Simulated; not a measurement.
**Collinear magnetic orders of free-standing triangular Fe monolayer**

A self-consistent run ends on one state, which hangs on the start. Several orders of free-standing triangular Fe monolayer are therefore started and their energies compared.

Calculated with an electronic-structure code; PBE; plane-wave spin-polarised DFT, collinear, PAW, relaxation of atoms; PAW set soft_1.

In doubt: warnings of the run leave room for a lower electronic state (step 5), so energies may not be the lowest and differences between runs may mislead.

**1. The starting structure**

The cell holds 1 atom: 1 Fe. Cell: a = 2.520 Å, b = 2.520 Å, c = 14.000 Å, α = 90.0°, β = 90.0°, γ = 120.0°. model lattice. Vacuum lies along c.

**2. A first, coarse relaxation**

input.yaml reads:

```yaml
crystal:
  lattice:
    - [2.52, 0.0, 0.0]
    - [-1.26, 2.182384, 0.0]
    - [0.0, 0.0, 14.0]
  atoms:
    - { symbol: Fe, position: [0.0, 0.0, 0.5], spin: 2.8 }
magnetization:
  spin_polarized: true
kpoints:
  mp_grid: { grid: [12, 12, 1] }
hamiltonian:
  xc: pbe
  pseudopotentials: { kind: paw, paw: { folder: soft_1 } }
scf:
  occupations: { method: fermi_dirac, width: 0.05 }
  lower_state_search: "off"
relax:
  adjacent_minimum: "off"
  f_tol: 0.05
  max_steps: 40
```

The run is started by

```bash
> dft run input.yaml --threads 4 --pin off --max-ram 8192MiB --backend cpu --events-out ev --progress --plain --runs-dir out
```

Numbers of over 12 decimals in the logs are rounded to 6 here.

Log:

```text
Engine: dft, aarch64-unknown-linux-gnu
Pseudopotentials: kind: paw
Pseudopotential: Fe, paw, valence charge 16, recommended cutoff 420 eV (normal), soft_1/Fe.paw
Functional definition: PBE
  parameter kappa = 0.804
  parameter beta = 0.066725
  exchange = pbe_x(kappa = kappa, mu = beta*pi^2/3)
  correlation = pbe_c(beta = beta)
Crystal: 1 atoms, lattice volume = 76.995 Å³
Basis set: ecut = 420 eV, 1529 PW (Γ), exchange–correlation on 36×36×192 points (8 copies of the dense FFT grid, shifted against one another)
Bands: 14, of which v1, the nominal top of the filled ones, is band 8 counted from 1 (7 counted from 0)
Symmetry: 24 space group operations
Space group: P6/mmm (ITA 191), of the structure as read, at distance tolerance 4.3e-5 Å
Magnetic group: BNS 191.233 (UNI 1463), of the structure as read, at distance tolerance 4.3e-5 Å
k-points: 19 of 144
Non-local potential: Fe, projectors of the file, l = 0: 3, l = 1: 2, l = 2: 3, l = 3: 1
PAW form: soft (Blöchl's): semilocal exchange-correlation on the pseudo side does not see the compensation charge
PAW one-centre angular grid: Fe, 590 points (default); XC on 64 Gauss nodes
Initial density: superposition of atomic densities (neutral atoms: chi_scale 0, normalization atom)
Starting moments: Σ|m| = 2.8 μB on 1 of 1 site
Initial wavefunctions: pseudopotential atomic-orbital guess
Functional: x = pbe(κ = 0.804, μ = 0.219515), c = pbe(β = 0.066725)
SCF iter   1: F=—  HF=-4479.200381 eV  |F-HF|=—  |Δ(HF+E_count)|=         —  Δρ=2.54e-2 (↑2.29e-2 ↓2.54e-2)  dr2=1.89e0  dr2_m=1.46e-1  M=2.847 μB ∫|m|=2.848 μB  β_m=1.00  ethr=3.10e-3  ⟨swp⟩=6.2  Hψ=3065  notcnv=0
preconditioner: auto → LDOS  [metal: Δε(μ)=0.088 eV  Ē_g=8.993 eV  σ=0.050 eV  W_gap=0.41  n_scr=8 (ndim 8)  ℏωp=12.0 eV  f_vac=0.677  D(μ)=1.27/eV (n_scr^D=6)]
spin=Collinear: LDOS preconditioning applied to the charge; magnetization (m = ρ↑ − ρ↓) channel mixes plain (no charge-response kernel on spin).
SCF iter   2: F=—  HF=-4479.034186 eV  |F-HF|=—  |Δ(HF+E_count)|=   1.66e-1  Δρ=1.16e-2 (↑1.16e-2 ↓8.99e-3)  dr2=7.22e-1  dr2_m=1.25e-2  M=2.847 μB ∫|m|=2.868 μB  β_m=1.00  ethr=3.10e-3  ⟨swp⟩=2.6  Hψ=1201  notcnv=0  defer=24
SCF iter   3: F=—  HF=-4478.841084 eV  |F-HF|=—  |Δ(HF+E_count)|=   1.93e-1  Δρ=4.78e-3 (↑3.47e-3 ↓4.78e-3)  dr2=6.96e-2  dr2_m=4.47e-3  M=2.841 μB ∫|m|=2.871 μB  β_m=1.00  ethr=3.10e-3  ⟨swp⟩=3.0  Hψ=888  notcnv=0  defer=24
SCF iter   4: F=—  HF=-4478.861994 eV  |F-HF|=—  |Δ(HF+E_count)|=   2.09e-2  Δρ=3.44e-3 (↑2.58e-3 ↓3.44e-3)  dr2=1.37e-2  dr2_m=1.31e-3  M=2.844 μB ∫|m|=2.890 μB  β_m=1.00  ethr=4.35e-4  ⟨swp⟩=2.4  Hψ=1035  notcnv=0  defer=26
SCF iter   5: F=—  HF=-4478.886447 eV  |F-HF|=—  |Δ(HF+E_count)|=   2.45e-2  Δρ=1.64e-3 (↑1.64e-3 ↓1.06e-3)  dr2=2.74e-3  dr2_m=4.51e-4  M=2.849 μB ∫|m|=2.902 μB  β_m=1.00  ethr=8.55e-5  ⟨swp⟩=3.0  Hψ=960  notcnv=0  defer=27
SCF iter   6: F=—  HF=-4478.892929 eV  |F-HF|=—  |Δ(HF+E_count)|=   6.48e-3  Δρ=7.67e-4 (↑6.41e-4 ↓7.67e-4)  dr2=6.13e-4  dr2_m=1.76e-4  M=2.851 μB ∫|m|=2.910 μB  β_m=0.30  ethr=1.71e-5  ⟨swp⟩=2.2  Hψ=787  notcnv=0  defer=27
Mixer restart at iter 6: flushing history
spin-set hold released at iteration 6 (site moments contracting): the magnetisation degrees of freedom join the quasi-Newton model from the next iteration; the mixer history was flushed
SCF iter   7: F=—  HF=-4478.897627 eV  |F-HF|=—  |Δ(HF+E_count)|=   4.70e-3  Δρ=6.28e-4 (↑5.55e-4 ↓6.28e-4)  dr2=2.66e-4  dr2_m=1.67e-4  M=2.851 μB ∫|m|=2.912 μB  β_m=0.65  ethr=3.83e-6  ⟨swp⟩=2.2  Hψ=720  notcnv=0  defer=27
SCF iter   8: F=—  HF=-4478.902421 eV  |F-HF|=—  |Δ(HF+E_count)|=   4.79e-3  Δρ=4.75e-4 (↑7.83e-5 ↓4.75e-4)  dr2=1.08e-4  dr2_m=5.00e-5  M=2.851 μB ∫|m|=2.919 μB  β_m=0.76  ethr=1.66e-6  ⟨swp⟩=2.0  Hψ=1001  notcnv=0  defer=27
SCF iter   9: F=—  HF=-4478.902439 eV  |F-HF|=—  |Δ(HF+E_count)|=   1.80e-5  Δρ=3.11e-4 (↑3.11e-4 ↓4.88e-5)  dr2=4.41e-5  dr2_m=1.83e-5  M=2.851 μB ∫|m|=2.920 μB  β_m=0.83  ethr=6.78e-7  ⟨swp⟩=2.8  Hψ=943  notcnv=0  defer=27
SCF iter  10: F=—  HF=-4478.902433 eV  |F-HF|=—  |Δ(HF+E_count)|=   5.98e-6  Δρ=6.79e-5 (↑6.79e-5 ↓5.65e-5)  dr2=3.47e-7  dr2_m=2.61e-6  M=2.851 μB ∫|m|=2.921 μB  β_m=0.91  ethr=2.76e-7  ⟨swp⟩=2.7  Hψ=861  notcnv=0  defer=26
SCF iter  11: F=—  HF=-4478.902436 eV  |F-HF|=—  |Δ(HF+E_count)|=   3.22e-6  Δρ=2.36e-5 (↑2.36e-5 ↓1.29e-5)  dr2=1.02e-7  dr2_m=2.12e-7  M=2.851 μB ∫|m|=2.922 μB  β_m=0.89  ethr=6.25e-10  ⟨swp⟩=5.5  Hψ=1678  notcnv=0
SCF iter  12: F=-4478.902436 eV  HF=-4478.902436 eV  |F-HF|=1.25e-9  |Δ(HF+E_count)|=   2.07e-7  Δρ=3.53e-6 (↑3.53e-6 ↓1.84e-6)  dr2=4.86e-9  dr2_m=4.70e-9  M=2.851 μB ∫|m|=2.922 μB  ethr=6.25e-10  ⟨swp⟩=4.5  Hψ=1480  notcnv=0
SCF 1 converged in 12 iterations: F = -4478.902436 eV  dr2 = 4.86e-9
[...]
relax step   1: F+E_penalty+E_count = -4478.90243629 eV  Δ(F+E_penalty+E_count) = +0.000e0 eV  max|allowed force component| = 0.000e0 eV/Å  Δτ_max = 0.0000 Å  (12 SCF iters, accepted)
SCF converged after 12 iterations
Magnetization: 2.8506 μB (9.4253 up, 6.5747 down)
Absolute magnetization: 2.9219 μB (∫|ρ↑−ρ↓|, with the PAW one-centre terms)
Spin contamination: 0.0538 ħ² per cell (⟨S²⟩ above its minimum at these occupations)
Per-site moments (μB) at R_I (Å): [(2.795396, 1.039500)]
Free energy (F): -4478.902436 eV
Harris-Foulkes:  -4478.902436 eV  (|F-HF|=1.25e-9)
Internal energy: -4478.892030 eV  (E = F + TS)
E sigma→0 (E₀):  -4478.897233 eV
Entropy (-TS):   -0.010406 eV (-10.406 meV/atom)
Fermi energy:    -1.024384 eV
--- Per-component energies (eV) ---
  E_band       = -522.761367
  E_kinetic    = 326.756740
  E_local      = -10202.428149  (includes V_loc(G=0)·N_el)
  E_nonlocal   = 294.058587
  E_hartree    = 4763.678868
  E_xc         = -107.617532
  E_vxc        = -137.959575  (∫ρ·V_xc dr)
  E_paw        = -1385.049580  (= ΣΔE_a)
  E_vpaw       = -330.548548  (= ΣTr[D̂ρ^β])
  E_aug_tail   = -0.001076  (compensation charges beyond the density's cutoff)
  E_ewald      = 1831.710111
  E_smearing   = -0.010406  (= −TS)
  E_closure    = 0.000000  (closes the sum)
  Σ components = -4478.902436   (vs F -4478.902436, Δ=0.00e0)
--- Forces (eV/Å), atoms counted from 1 ---
  atom   1  Fe    -0.00000000    -0.00000000     0.00000000
  max |Σ_I F_I| component: 7.41e-28 eV/Å
--- Relaxed structure (1 steps of the walk, 1 accepted, 0 SCFs on fresh bases) ---
  F+E_penalty+E_count = -4478.90243629 eV   max|allowed force component| = 0.000e0 eV/Å
  atoms:
    - { symbol: Fe, position: [0.0, 0.0, 0.500000] }
```

It took 1.2 s on 4 threads of Arm Neoverse V2, shared host; peak memory 0.31 GiB.

The forces vanish from the start, and no atom moves.

**3. Relaxing the structure**

input.yaml, the sections that differ from step 2:

```yaml
crystal:
  lattice:
    - [2.51999999, 0.0, 0.0]
    - [-1.25999999, 2.18238401, 0.0]
    - [0.0, 0.0, 14.0]
  atoms:
    - { symbol: Fe, position: [0.0, 0.0, 0.5], spin: 2.8 }
kpoints:
  mp_grid: { grid: [16, 16, 1] }
relax:
  adjacent_minimum: "off"
  f_tol: 0.01
  max_steps: 60
# magnetization, hamiltonian, scf: as in step 2
```

Log:

```text
[...]
Crystal: 1 atoms, lattice volume = 76.995 Å³
Basis set: ecut = 420 eV, 1529 PW (Γ), exchange–correlation on 36×36×192 points (8 copies of the dense FFT grid, shifted against one another)
Bands: 14, of which v1, the nominal top of the filled ones, is band 8 counted from 1 (7 counted from 0)
[... 1 set-up line as in the run before ...]
[...]
k-points: 30 of 256
[...]
Starting moments: Σ|m| = 2.8 μB on 1 of 1 site
[...]
SCF iter   1: F=—  HF=-4479.185422 eV  |F-HF|=—  |Δ(HF+E_count)|=         —  Δρ=2.47e-2 (↑2.46e-2 ↓2.47e-2)  dr2=1.86e0  dr2_m=1.71e-1  M=2.941 μB ∫|m|=2.942 μB  β_m=1.00  ethr=3.10e-3  ⟨swp⟩=6.3  Hψ=4854  notcnv=0
[...]
SCF iter  13: F=-4478.889407 eV  HF=-4478.889407 eV  |F-HF|=4.82e-8  |Δ(HF+E_count)|=   5.59e-7  Δρ=6.82e-6 (↑1.51e-6 ↓6.82e-6)  dr2=2.07e-8  dr2_m=6.67e-9  M=2.963 μB ∫|m|=3.005 μB  ethr=6.25e-10  ⟨swp⟩=3.8  Hψ=2928  notcnv=0
SCF 1 converged in 13 iterations: F = -4478.889407 eV  dr2 = 2.07e-8
[...]
relax step   1: F+E_penalty+E_count = -4478.88940695 eV  Δ(F+E_penalty+E_count) = +0.000e0 eV  max|allowed force component| = 0.000e0 eV/Å  Δτ_max = 0.0000 Å  (13 SCF iters, accepted)
SCF converged after 13 iterations
Magnetization: 2.9629 μB (9.4815 up, 6.5185 down)
Absolute magnetization: 3.0052 μB (∫|ρ↑−ρ↓|, with the PAW one-centre terms)
[...]
Per-site moments (μB) at R_I (Å): [(2.876413, 1.039500)]
Free energy (F): -4478.889407 eV
[...]
Internal energy: -4478.875086 eV  (E = F + TS)
E sigma→0 (E₀):  -4478.882246 eV
Entropy (-TS):   -0.014321 eV (-14.321 meV/atom)
Fermi energy:    -1.027264 eV
[...]
--- Relaxed structure (1 steps of the walk, 1 accepted, 0 SCFs on fresh bases) ---
  F+E_penalty+E_count = -4478.88940695 eV   max|allowed force component| = 0.000e0 eV/Å
  atoms:
    - { symbol: Fe, position: [0.0, 0.0, 0.500000] }
```

Run time: 1.2 s. Hardware: 4 threads; peak memory 0.33 GiB.

The forces vanish from the start, and no atom moves.

**4. Run 1 (ferro +)**

The density is converged from the given moments; the state reached depends on that start.

All moments start parallel, the simplest order.

input.yaml, the sections that differ from step 3:

```yaml
scf:
  occupations: { method: fermi_dirac, width: 0.05 }
checkpoint:
  write: ground.run
  compress: false
  write_wavefunctions: false
  write_every: 100000
# crystal, magnetization, kpoints, hamiltonian: as in step 3
# relax: removed
```

Log:

```text
[...]
Crystal: 1 atoms, lattice volume = 76.995 Å³
Basis set: ecut = 420 eV, 1529 PW (Γ)
Bands: 14, of which v1, the nominal top of the filled ones, is band 8 counted from 1 (7 counted from 0)
[... 1 set-up line as in the run before ...]
[...]
k-points: 30 of 256
[...]
Starting moments: Σ|m| = 2.8 μB on 1 of 1 site
[...]
SCF iter   1: F=—  HF=-4478.490833 eV  |F-HF|=—  |Δ(HF+E_count)|=         —  Δρ=2.71e-2 (↑1.78e-2 ↓2.71e-2)  dr2=7.14e-1  dr2_m=2.93e-1  M=2.981 μB ∫|m|=2.984 μB  β_m=0.30  ethr=3.10e-3  ⟨swp⟩=6.2  Hψ=4831  notcnv=0
[...]
SCF iter  10: F=-4478.889398 eV  HF=-4478.889398 eV  |F-HF|=3.32e-9  |Δ(HF+E_count)|=   4.72e-9  Δρ=6.02e-7 (↑5.32e-7 ↓6.02e-7)  dr2=2.74e-10  dr2_m=1.68e-10  M=2.963 μB ∫|m|=3.005 μB  ethr=2.50e-11  ⟨swp⟩=1.2  Hψ=2314  notcnv=0
SCF 1 converged in 10 iterations: F = -4478.889398 eV  dr2 = 2.74e-10
[...]
SCF converged after 10 iterations
an eigenvalue changed by more than its tolerance at an iteration that met the thresholds in force, so the SCF went on 1 time: the last check found none over its tolerance
Magnetization: 2.9629 μB (9.4815 up, 6.5185 down)
Absolute magnetization: 3.0052 μB (∫|ρ↑−ρ↓|, with the PAW one-centre terms)
[...]
Per-site moments (μB) at R_I (Å): [(2.876382, 1.039500)]
Free energy (F): -4478.889398 eV
[...]
Internal energy: -4478.875075 eV  (E = F + TS)
E sigma→0 (E₀):  -4478.882236 eV
Entropy (-TS):   -0.014322 eV (-14.322 meV/atom)
Fermi energy:    -1.027424 eV
[...]
```

The job ended after 1.1 s (4 threads; peak memory 0.32 GiB; 3.7 s of CPU time).

Site moment by atom:

```tsv
atom	site moment (μB)
Fe1	2.88
```

The run ends ferromagnetic, with moments up to 2.88 μB.

**5. Start 2: antiferro q=(0,1/2,0) +−**

Wavevectors q are in fractions of the reciprocal vectors of the first cell as typed.

Opposed moments come next; the k mesh has the same density, so that energies compare.

This order needs a doubled cell of 2 atoms.

input.yaml, the sections that differ from step 4:

```yaml
crystal:
  lattice:
    - [2.51999999, 0.0, 0.0]
    - [-2.51999998, 4.36476802, 0.0]
    - [0.0, 0.0, 14.0]
  atoms:
    - { symbol: Fe, position: [0.0, 0.0, 0.5], spin: 2.8 }
    - { symbol: Fe, position: [0.0, 0.5, 0.5], spin: -2.8 }
kpoints:
  mp_grid: { grid: [16, 8, 1] }
# magnetization, hamiltonian, scf, checkpoint: as in step 4
```

Log:

```text
[...]
Crystal: 2 atoms, lattice volume = 153.989 Å³
Basis set: ecut = 420 eV, 3053 PW (Γ)
Bands: 23, of which v1, the nominal top of the filled ones, is band 16 counted from 1 (15 counted from 0)
Symmetry: 8 space group operations
[...]
k-points: 41 of 128
[...]
Starting moments: Σ|m| = 5.6 μB on 2 of 2 sites
Starting magnetic order: antiferromagnet; a translation exchanges its spin sublattices: spin-degenerate at every k-point
[...]
SCF iter   1: F=—  HF=-8956.904639 eV  |F-HF|=—  |Δ(HF+E_count)|=         —  Δρ=2.08e-2 (↑2.08e-2 ↓2.08e-2)  dr2=1.55e0  dr2_m=3.90e-1  M=0.000 μB ∫|m|=5.890 μB  β_m=0.30  ethr=3.10e-3  ⟨swp⟩=8.0  Hψ=4924  notcnv=0  defer=2
[...]
SCF iter  10: F=-8957.480320 eV  HF=-8957.480320 eV  |F-HF|=2.31e-9  |Δ(HF+E_count)|=   5.22e-6  Δρ=1.00e-6 (↑9.95e-7 ↓1.00e-6)  dr2=3.75e-9  dr2_m=4.04e-10  M=0.000 μB ∫|m|=5.751 μB  ethr=1.04e-10  ⟨swp⟩=1.0  Hψ=3085  notcnv=0
SCF 1 converged in 10 iterations: F = -8957.480320 eV  dr2 = 3.75e-9
[...]
WARN: an SCF from ferromagnetic starting moments (-2.80, -2.80 Bohr magnetons, atom by atom) was not made, by what the run has read of turns of its moments that order reads lower: the deck asks for what bars it, or types moments that do (magnetization.spin_polarized, in the input reference, names some of the keys), or the run goes by scf.lower_state_search: light, the default, which as a rule tries one only behind a  [...]
SCF converged after 10 iterations
Magnetization: 0.0000 μB (16.0000 up, 16.0000 down)
Absolute magnetization: 5.7505 μB (∫|ρ↑−ρ↓|, with the PAW one-centre terms)
[...]
Per-site moments (μB) at R_I (Å): [(2.659422, 1.039500), (-2.659422, 1.039500)]
Free energy (F): -8957.480320 eV
[...]
Internal energy: -8957.454507 eV  (E = F + TS)
E sigma→0 (E₀):  -8957.467413 eV
Entropy (-TS):   -0.025813 eV (-12.906 meV/atom)
Fermi energy:    -0.982325 eV
[...]
```

It took 2.8 s on 4 threads; peak memory 0.53 GiB; 10 s of CPU time.

Site moment by atom:

```tsv
atom	site moment (μB)
Fe1	2.66
Fe2	-2.66
```

The run ends antiferromagnetic, with moments up to 2.66 μB, 149 meV an atom above the first run in free energy.

**6. Energies of the orders**

Lowest of the starts tried; no proof of the ground state. Ranking, by row:

```tsv
typed order	final state	order kept	energy over the lowest (meV an atom)	energy (meV a magnetic atom)	largest moment (μB)	net moment (μB a cell)	atoms
ferro +	ferromagnetic	yes	0	0	2.876	2.963	1
antiferro q=(0,1/2,0) +-	antiferromagnetic	yes	149.2	149.2	2.659	0	2
```

**7. Results**

| Quantity | Value |
| --- | --- |
| lowest state found | ferromagnetic (typed ferro +) |
| largest site moment in that state | 2.88 μB |
| net moment a cell in that state | 2.96 μB |
| next state | antiferromagnetic, 149 meV a magnetic atom higher |

Of the runs that finished, the ferromagnetic state from the start «ferro +» lies lowest, with moments up to 2.88 μB, 149 meV a magnetic atom below the next, an antiferromagnetic state. A coupling run on the lowest state with moments reads a negative rotation (-7.2 meV a cell at q = (0.00, 0.30, 0.00) of its cell, a point of a coarse mesh), so another order, collinear or not, may lie lower; for orders in the ranking the self-consistent energies outweigh this reading.

To bear in mind: Only free energies at a smearing of 0.05 eV are compared; with states at the Fermi level the differences shift at zero width. Only 2 distinct collinear end states were compared; further patterns, canted and longer-period orders are not in the ranking.

[Logs and program files are shortened in this print: banners, set-up blocks, solver, clock and traceback lines can be left out without a mark of their own.]

[Logs are printed without paths, hosts, clocks, repeated set-up lines and the standing remarks that a program may print on its own settings, such as how far it seeks lower states.]

[Hosts, paths, dates, database ids (printed as entryN), source tags and the programs' standing remarks are cut or masked in the printed files.]

[Where a cell is said to come from a database of computed structures, the database is the Materials Project.]
